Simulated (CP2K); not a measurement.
## Core excitations of 2-aminopyridine

Wanted: line positions and strengths at the C K edge of 2-aminopyridine.

Method: linear-response TDDFT with core-valence separation, all-electron GAPW, in CP2K 2026.2.

**1. The starting structure**

Bond lengths: N1–C2 1.399 Å, C2–C3 1.392 Å, C3–C4 1.393 Å, C4–C5 1.388 Å, C5–C6 1.383 Å, C2–N7 1.342 Å, C6–N7 1.351 Å, N1–H8 1.015 Å, N1–H9 1.015 Å, C3–H10 1.084 Å, C4–H11 1.086 Å, C5–H12 1.084 Å, C6–H13 1.086 Å. Angles: N1–C2–C3 120.0°, N1–C2–N7 117.7°, C3–C2–N7 122.3°, C2–N1–H8 109.5°, C2–N1–H9 109.5°, H8–N1–H9 108.4°, C2–C3–C4 119.1°, C2–C3–H10 120.9°, C4–C3–H10 120.0°, C3–C4–C5 119.2°, C3–C4–H11 120.4°, C5–C4–H11 120.5°, C4–C5–C6 117.9°, C4–C5–H12 121.4°.

**2. Geometry**

The start structure is a rough guess, built from the bonding pattern.

Contents of run.inp:

```
&GLOBAL
  PROJECT mol
  RUN_TYPE GEO_OPT
  PRINT_LEVEL LOW
  PREFERRED_DIAG_LIBRARY SCALAPACK
&END GLOBAL
&MOTION
  &GEO_OPT
    OPTIMIZER BFGS
    MAX_ITER 60
    MAX_FORCE 6.0E-4
    MAX_DR 6.0E-3
    RMS_DR 3.0E-3
  &END GEO_OPT
&END MOTION
&FORCE_EVAL
  &DFT
    BASIS_SET_FILE_NAME BASIS_MOLOPT_UZH
    POTENTIAL_FILE_NAME POTENTIAL_UZH
    CHARGE 0
    &MGRID
      CUTOFF 320
      REL_CUTOFF 40
    &END MGRID
    &SCF
      EPS_SCF 1.0E-6
      MAX_SCF 60
    &END SCF
    &XC
      &XC_FUNCTIONAL PBE
      &END XC_FUNCTIONAL
    &END XC
  &END DFT
  &SUBSYS
    &CELL
      ABC 13 13 13
      PERIODIC XYZ
    &END CELL
    &TOPOLOGY
      &CENTER_COORDINATES
      &END CENTER_COORDINATES
    &END TOPOLOGY
    &COORD
      N     2.248300   -0.704300    0.123400
      C     0.880700   -0.415000    0.070500
      C     0.453300    0.892500   -0.139500
      C    -0.913100    1.159800   -0.189000
      C    -1.812500    0.115400   -0.027600
      C    -1.300200   -1.153400    0.176700
      N     0.020600   -1.433300    0.227900
      H     2.685700   -0.432400   -0.750800
      H     2.677400   -0.174100    0.874500
      H     1.167700    1.698400   -0.264000
      H    -1.269100    2.172600   -0.351800
      H    -2.882800    0.282900   -0.059700
      H    -1.956000   -2.008900    0.309300
    &END COORD
    &KIND N
      BASIS_SET TZV2P-MOLOPT-PBE-GTH-q5
      POTENTIAL GTH-PBE-q5
    &END KIND
    &KIND C
      BASIS_SET TZV2P-MOLOPT-PBE-GTH-q4
      POTENTIAL GTH-PBE-q4
    &END KIND
    &KIND H
      BASIS_SET TZV2P-MOLOPT-PBE-GTH-q1
      POTENTIAL GTH-PBE-q1
    &END KIND
  &END SUBSYS
&END FORCE_EVAL
```

Launch:

```sh
> OMP_NUM_THREADS=2 cp2k.psmp -i run.inp -o run.out
```

Numbers of over 12 decimals in the logs are rounded to 6 here.

The log of the run:

```text
 [... set-up and first SCF ...]
    19 DIIS/Diag.  0.91E-06    1.3     0.00000078       -51.8776218730  6.39E-14
  *** SCF run converged in    19 steps ***
  Electronic density on regular grids:        -36.0000000001       -0.0000000001
  Core density on regular grids:               35.9999999975       -0.0000000025
  Total charge density on r-space grids:       -0.0000000026
  Total charge density g-space grids:          -0.0000000026
  Overlap energy of the core charge distribution:               2.83155e-06
[...]
Total charge density on r-space grids:       -0.0000000019
  Total charge density g-space grids:          -0.0000000019
  Overlap energy of the core charge distribution:               2.42431e-06
  Self energy of the core charge distribution:               -124.791425
  Core Hamiltonian energy:                                     38.486990
  Hartree energy:                                              50.312877
  Exchange-correlation energy:                                -15.908409
  Total energy:                                               -51.899965
 ENERGY| Total FORCE_EVAL ( QS ) energy [hartree]            -51.899965
```

Elapsed: 15 min, on 2 threads of Arm Neoverse V2, shared host; peak memory 1.2 GiB.

The optimisation converged. Bond lengths (Å): N1–C2 1.386, C2–C3 1.412, C2–N7 1.348, C3–C4 1.388, C4–C5 1.401, C5–C6 1.395, C6–N7 1.344, N–H 1.014 to 1.016, C–H 1.089 to 1.093.

**3. C K edge, PBEh(45%), aug-cc-pVDZ**

One atom of each bonding pattern is excited: C2 (bonded to C and 2 N), C3 (bonded to 2 C and H), C4 (bonded to 2 C and H), C5 (bonded to 2 C and H) and C6 (bonded to C, N and H).

Contents of run.inp:

```
&GLOBAL
  PROJECT mol
  RUN_TYPE ENERGY
  PRINT_LEVEL LOW
  PREFERRED_DIAG_LIBRARY SCALAPACK
&END GLOBAL
&FORCE_EVAL
  &DFT
    BASIS_SET_FILE_NAME EMSL_BASIS_SETS
    POTENTIAL_FILE_NAME POTENTIAL
    AUTO_BASIS RI_XAS MEDIUM
    CHARGE 0
    &MGRID
      CUTOFF 300
      REL_CUTOFF 50
      NGRIDS 5
    &END MGRID
    &QS
      METHOD GAPW
    &END QS
    &POISSON
      PERIODIC NONE
      PSOLVER WAVELET
    &END POISSON
    &SCF
      SCF_GUESS ATOMIC
      EPS_SCF 1.0E-07
      MAX_SCF 60
    &END SCF
    &XC
      &XC_FUNCTIONAL
        &HYB_GGA_XC_PBEH
          _BETA 0.45
        &END HYB_GGA_XC_PBEH
      &END XC_FUNCTIONAL
      &HF
        FRACTION 0.45
        &MEMORY
          MAX_MEMORY 4800
        &END MEMORY
      &END HF
    &END XC
    &XAS_TDP
      &DONOR_STATES
        DEFINE_EXCITED BY_INDEX
        ATOM_LIST 2 3 4 5 6
        STATE_TYPES 1s 1s 1s 1s 1s
        N_SEARCH 7
        LOCALIZE
      &END DONOR_STATES
      TAMM_DANCOFF T
      N_EXCITED 30
      GRID C 150 200
      &KERNEL
        RI_REGION 3
        &XC_FUNCTIONAL
          &HYB_GGA_XC_PBEH
            _BETA 0.45
          &END HYB_GGA_XC_PBEH
        &END XC_FUNCTIONAL
        &EXACT_EXCHANGE
          FRACTION 0.45
        &END EXACT_EXCHANGE
      &END KERNEL
    &END XAS_TDP
    &LOCALIZE
    &END LOCALIZE
  &END DFT
  &SUBSYS
    &CELL
      ABC 14 14 14
      PERIODIC NONE
    &END CELL
    &TOPOLOGY
      &CENTER_COORDINATES
      &END CENTER_COORDINATES
    &END TOPOLOGY
    &COORD
      N     2.306245   -0.232383    0.218770
      C     0.930165   -0.154187    0.074935
      C     0.241935    1.072519    0.201561
      C    -1.142885    1.065755    0.102124
      C    -1.813863   -0.146202   -0.109435
      C    -1.042189   -1.302907   -0.219069
      N     0.299395   -1.325653   -0.139388
      H     2.702253   -1.105015   -0.118901
      H     2.844985    0.595256   -0.009659
      H     0.790370    1.998330    0.378419
      H    -1.698464    1.999788    0.192393
      H    -2.898633   -0.192561   -0.186930
      H    -1.519314   -2.272740   -0.384818
    &END COORD
    &KIND N
      BASIS_SET aug-cc-pVDZ
      POTENTIAL ALL
    &END KIND
    &KIND C
      BASIS_SET aug-cc-pVDZ
      POTENTIAL ALL
    &END KIND
    &KIND H
      BASIS_SET aug-cc-pVDZ
      POTENTIAL ALL
    &END KIND
  &END SUBSYS
&END FORCE_EVAL
```

The log of the run:

```text
[banner, memory and clock lines left out]
 [... set-up lines ...]
 [... banner ...]
 TOTAL NUMBERS AND MAXIMUM NUMBERS
  Total number of            - Atomic kinds:                                   3
                             - Atoms:                                         13
                             - Shell sets:                                    86
                             - Shells:                                        93
                             - Primitive Cartesian functions:                161
                             - Cartesian basis functions:                    229
                             - Spherical basis functions:                    215
  Maximum angular momentum of the orbital basis functions:                     2
 SCF PARAMETERS         Density guess:                                    ATOMIC
                        max_scf:                                              60
                        max_scf_history:                                       0
                        max_diis:                                              4
                        eps_scf:                                        1.00E-07
                        eps_scf_history:                                0.00E+00
                        eps_diis:                                       1.00E-01
                        eps_eigval:                                     1.00E-05
                        level_shift [a.u.]:                             0.000000
                        Mixing method:                           DIRECT_P_MIXING
                        No outer SCF
 Extrapolation method: initial_guess
 Number of electrons:                                                         50
 Number of occupied orbitals:                                                 25
 Number of molecular orbitals:                                                25
 Number of orbital functions:                                                215
 Number of independent orbital functions:                                    215
 SCF WAVEFUNCTION OPTIMIZATION
  Step     Update method      Time    Convergence         Total energy    Change
     1 P_Mix/Diag. 0.40E+00   18.9     2.34324940      -305.5836935365 -3.06E+02
     2 P_Mix/Diag. 0.40E+00    4.1     1.36879751      -304.4319605060  1.15E+00
     3 P_Mix/Diag. 0.40E+00    4.1     0.83021520      -303.9037116400  5.28E-01
     4 P_Mix/Diag. 0.40E+00    4.0     0.50217047      -303.6496203414  2.54E-01
     5 P_Mix/Diag. 0.40E+00    4.0     0.30198215      -303.5205576704  1.29E-01
     6 P_Mix/Diag. 0.40E+00    4.0     0.18024571      -303.4517963822  6.88E-02
     7 P_Mix/Diag. 0.40E+00    4.0     0.10666500      -303.4137660897  3.80E-02
     8 P_Mix/Diag. 0.40E+00    4.0     0.06250568      -303.3921531284  2.16E-02
     9 DIIS/Diag.  0.12E-02    4.0     0.04460750      -303.3796381105  1.25E-02
    10 DIIS/Diag.  0.84E-04    4.0     0.00012015      -303.3615601259  1.81E-02
    11 DIIS/Diag.  0.59E-04    4.1     0.00036290      -303.3615601491 -2.32E-08
    12 DIIS/Diag.  0.41E-04    4.0     0.00014707      -303.3615601617 -1.26E-08
    13 DIIS/Diag.  0.39E-05    4.0     0.00000759      -303.3615601662 -4.55E-09
    14 DIIS/Diag.  0.14E-05    4.0     0.00000400      -303.3615601663 -5.60E-11
    15 DIIS/Diag.  0.11E-05    4.0     0.00000100      -303.3615601663 -1.03E-11
    16 DIIS/Diag.  0.88E-06    4.0     0.00000049      -303.3615601663 -1.59E-12
    17 DIIS/Diag.  0.14E-06    4.0     0.00000031      -303.3615601663 -6.82E-13
    18 DIIS/Diag.  0.11E-06    4.0     0.00000011      -303.3615601663  5.68E-14
    19 DIIS/Diag.  0.23E-07    4.0     0.00000002      -303.3615601663 -2.84E-13
  *** SCF run converged in    19 steps ***
  Electronic density on regular grids:        -36.9243560383       13.0756439617
  Core density on regular grids:               50.0000000000       -0.0000000000
  Hard and soft densities (Lebedev):         -268.5512154002     -255.4755710498
  Total Rho_soft + Rho1_hard - Rho1_soft      -50.0000003888
  Total charge density (r-space):              -0.0000003888
  Total Rho_soft + Rho0_soft (g-space):        -0.0000004575
  Overlap energy of the core charge distribution:               9.19986e-06
  Self energy of the core charge distribution:               -249.625730
  Core Hamiltonian energy:                                    -48.575533
  Hartree energy:                                              95.811637
  Exchange-correlation energy:                                 -9.747365
  Hartree-Fock Exchange energy:                               -18.559782
  GAPW| Exc from hard and soft atomic rho1:                   -14.537902
  GAPW| local Eh = 1 center integrals:                        -58.126894
  Total energy:                                              -303.361560
  !===========================================================================!
  !                              XAS TDP                                      !
  !    Starting TDDFPT driven X-rays absorption spectroscopy calculations     !
  !===========================================================================!
  # Create and initialize the XAS_TDP environment
 LOCALIZE| The spread relative to a set of orbitals is computed
 LOCALIZE| Orbitals to be localized: Those with index between          1 and        7
[...]
[... set-up lines ...]
  XAS_TDP| Exact Exchange Kernel: Yes
  EXACT_EXCHANGE| Scale: 0.450
  EXACT_EXCHANGE| Potential : Coulomb
  EXACT_EXCHANGE| EPS_SCREENING: 1.0E-08
  XAS_TDP| Overlap matrix occupation:  1.00
  # Localizing core orbitals for better identification
    Spread Functional     sum_in -w_i ln(|z_in|^2)    sum_in w_i(1-|z_in|^2)
                          sum_in w_i(1-|z_in|^2)/n
    Initial Spread (Berry) :                 0.6471614076        0.6465862381
                                             0.0923694626
    Localization by iterative Jacobi rotation
    Localization  for spin   1 converged in      2 iterations
    Spread Functional     sum_in -w_i ln(|z_in|^2)    sum_in w_i(1-|z_in|^2)
                          sum_in w_i(1-|z_in|^2)/n
    Total Spread (Berry) :                   0.6340106043        0.6334609130
                                             0.0904944161
  # Diagonalize localized MOs wrt the KS matrix in the subspace of each excited
    atom for better donor state identification.
  # Assign the relevant subset of the    7  lowest energy MOs to excited atoms
                    Associated    Associated        Distance to   MO spread (Ang^2)
  Spin  MO index    atom index     atom kind    MO center (Ang)   -w_i ln(|z_ij|^2)
     1         3             2             C          6.379E-05           2.756E-02
     1         4             6             C          6.781E-05           2.756E-02
     1         5             4             C          5.208E-06           2.757E-02
     1         6             3             C          1.428E-05           2.757E-02
     1         7             5             C          1.166E-05           2.757E-02
  # Integrating the xc kernel on the atomic grids ...
      Excited atom, natoms in RI_REGION:
                 2                   10
                 3                   10
                 4                    9
                 5                    9
                 6                    8
  # Computing the RI 3-center Coulomb integrals ...
  # Computing the RI 3-center Exchange integrals for batch    1(/   3) of 2 atoms of kind: C
  # Start of calculations for donor state of type 1s for atom   4 of kind C
    The following localized MO(s) have been associated with the donor state(s)
    based on the overlap with the components of a minimal STO basis:
                                             Spin   MO index     overlap(sum)
                                                1          5          0.97974
    The next best overlap for spin 1 is 0.00000 for MO with index    1
    Mulliken population analysis retricted to the associated MO(s) yields:
                                                  Spin  MO index     charge
                                                     1         5      0.978
    Calculations done:
    First singlet XAS excitation energy (eV):                281.228116
  # Start of calculations for donor state of type 1s for atom   5 of kind C
    The following localized MO(s) have been associated with the donor state(s)
    based on the overlap with the components of a minimal STO basis:
                                             Spin   MO index     overlap(sum)
                                                1          7          0.98008
    The next best overlap for spin 1 is 0.00000 for MO with index    1
    Mulliken population analysis retricted to the associated MO(s) yields:
                                                  Spin  MO index     charge
                                                     1         7      0.979
    Calculations done:
    First singlet XAS excitation energy (eV):                281.767595
  # Computing the RI 3-center Exchange integrals for batch    2(/   3) of 1 atoms of kind: C
  # Start of calculations for donor state of type 1s for atom   6 of kind C
    The following localized MO(s) have been associated with the donor state(s)
    based on the overlap with the components of a minimal STO basis:
                                             Spin   MO index     overlap(sum)
                                                1          4          0.98613
    The next best overlap for spin 1 is 0.00000 for MO with index    1
    Mulliken population analysis retricted to the associated MO(s) yields:
                                                  Spin  MO index     charge
                                                     1         4      0.985
    Calculations done:
    First singlet XAS excitation energy (eV):                281.697387
  # Computing the RI 3-center Exchange integrals for batch    3(/   3) of 2 atoms of kind: C
  # Start of calculations for donor state of type 1s for atom   2 of kind C
    The following localized MO(s) have been associated with the donor state(s)
    based on the overlap with the components of a minimal STO basis:
                                             Spin   MO index     overlap(sum)
                                                1          3          0.98423
    The next best overlap for spin 1 is 0.00000 for MO with index    1
    Mulliken population analysis retricted to the associated MO(s) yields:
                                                  Spin  MO index     charge
                                                     1         3      0.983
    Calculations done:
    First singlet XAS excitation energy (eV):                283.040223
  # Start of calculations for donor state of type 1s for atom   3 of kind C
    The following localized MO(s) have been associated with the donor state(s)
    based on the overlap with the components of a minimal STO basis:
                                             Spin   MO index     overlap(sum)
                                                1          6          0.97955
    The next best overlap for spin 1 is 0.00000 for MO with index    1
    Mulliken population analysis retricted to the associated MO(s) yields:
                                                  Spin  MO index     charge
                                                     1         6      0.978
    Calculations done:
    First singlet XAS excitation energy (eV):                281.505574
  !===========================================================================!
  !     End of TDDFPT driven X-rays absorption spectroscopy calculations      !
  !===========================================================================!
 ENERGY| Total FORCE_EVAL ( QS ) energy [hartree]           -303.361560
```

The job ended after 2 min (2 threads; peak memory 2.6 GiB).

215 basis functions. The leading line of an atom is its first one with 35 % of the strongest within 2.5 eV of its lowest line over the strength cut. The first lines with a strength over 0.0015, states within 0.01 eV together:

```tsv
atom	energy (eV)	states	strength, one atom
C2 (bonded to C and 2 N)	283.04	1	0.0652
	287.02	1	0.0022
	287.80	1	0.0020
	288.12	1	0.0015
	288.80	1	0.0045
	288.99	1	0.0016
	289.11	1	0.0071
C3 (bonded to 2 C and H)	281.51	1	0.0423
	283.28	1	0.0027
	284.05	1	0.0111
	285.24	1	0.0040
	285.80	1	0.0024
	285.83	1	0.0025
	285.93	1	0.0022
C4 (bonded to 2 C and H)	281.23	1	0.0557
	284.50	1	0.0113
	286.21	1	0.0018
	286.31	1	0.0021
	286.45	1	0.0028
	287.28	1	0.0038
	287.39	1	0.0020
C5 (bonded to 2 C and H)	281.77	1	0.0487
	284.00	1	0.0100
	284.91	1	0.0017
	285.52	1	0.0017
	285.70	1	0.0020
	285.75	1	0.0024
	286.46	1	0.0018
C6 (bonded to C, N and H)	281.70	1	0.0569
	285.16	1	0.0108
	285.90	1	0.0020
	286.80	1	0.0033
	286.93	1	0.0017
	287.71	1	0.0019
	287.90	2	0.0066
```

On this uncorrected scale the thresholds (GW2X ionisation energy less its shift, from the run below) lie at C2 288.0, C3 286.1, C4 286.5, C5 285.9 and C6 286.9 eV; lines above them are discretised continuum.

Broadened with Gaussians of full width 0.5 eV, alike atoms added (oscillator strength per eV; rows of zeros left out):

```tsv
E (eV)	sum	C2	C3	C4
280.75	0.009	0.000	0.000	0.009
281.00	0.064	0.000	0.005	0.059
281.25	0.159	0.000	0.039	0.103
281.50	0.236	0.000	0.079	0.046
281.75	0.240	0.000	0.041	0.005
282.00	0.095	0.000	0.005	0.000
282.25	0.011	0.000	0.000	0.000
282.50	0.006	0.005	0.000	0.000
282.75	0.049	0.048	0.000	0.000
283.00	0.122	0.120	0.002	0.000
283.25	0.080	0.075	0.005	0.000
283.50	0.017	0.012	0.004	0.000
283.75	0.019	0.000	0.008	0.000
284.00	0.042	0.000	0.020	0.002
284.25	0.036	0.000	0.013	0.011
284.50	0.028	0.000	0.002	0.021
284.75	0.020	0.001	0.002	0.011
285.00	0.027	0.002	0.006	0.002
285.25	0.032	0.000	0.008	0.002
285.50	0.026	0.000	0.007	0.004
285.75	0.032	0.000	0.013	0.004
286.00	0.031	0.000	0.013	0.006
286.25	0.028	0.001	0.006	0.013
286.50	0.037	0.001	0.007	0.011
286.75	0.043	0.002	0.010	0.004
287.00	0.035	0.004	0.008	0.005
287.25	0.035	0.003	0.014	0.012
287.50	0.047	0.002	0.022	0.011
287.75	0.052	0.006	0.015	0.004
288.00	0.051	0.007	0.007	0.005
288.25	0.049	0.004	0.007	0.009
288.50	0.056	0.006	0.009	0.014
288.75	0.063	0.015	0.014	0.017
289.00	0.060	0.023	0.011	0.013
289.25	0.061	0.019	0.010	0.009
289.50	0.066	0.017	0.011	0.009
```

(Continued in part 2 of 3.)

[Banner, clock and machine lines of the logs are left out without a mark of their own.]

[Logs are printed without paths, hosts, clocks, repeated set-up lines and the standing remarks that a program may print on its own settings, such as how far it seeks lower states.]

[Hosts, paths, dates, database ids (printed as entryN), source tags and the programs' standing remarks are cut or masked in the printed files.]
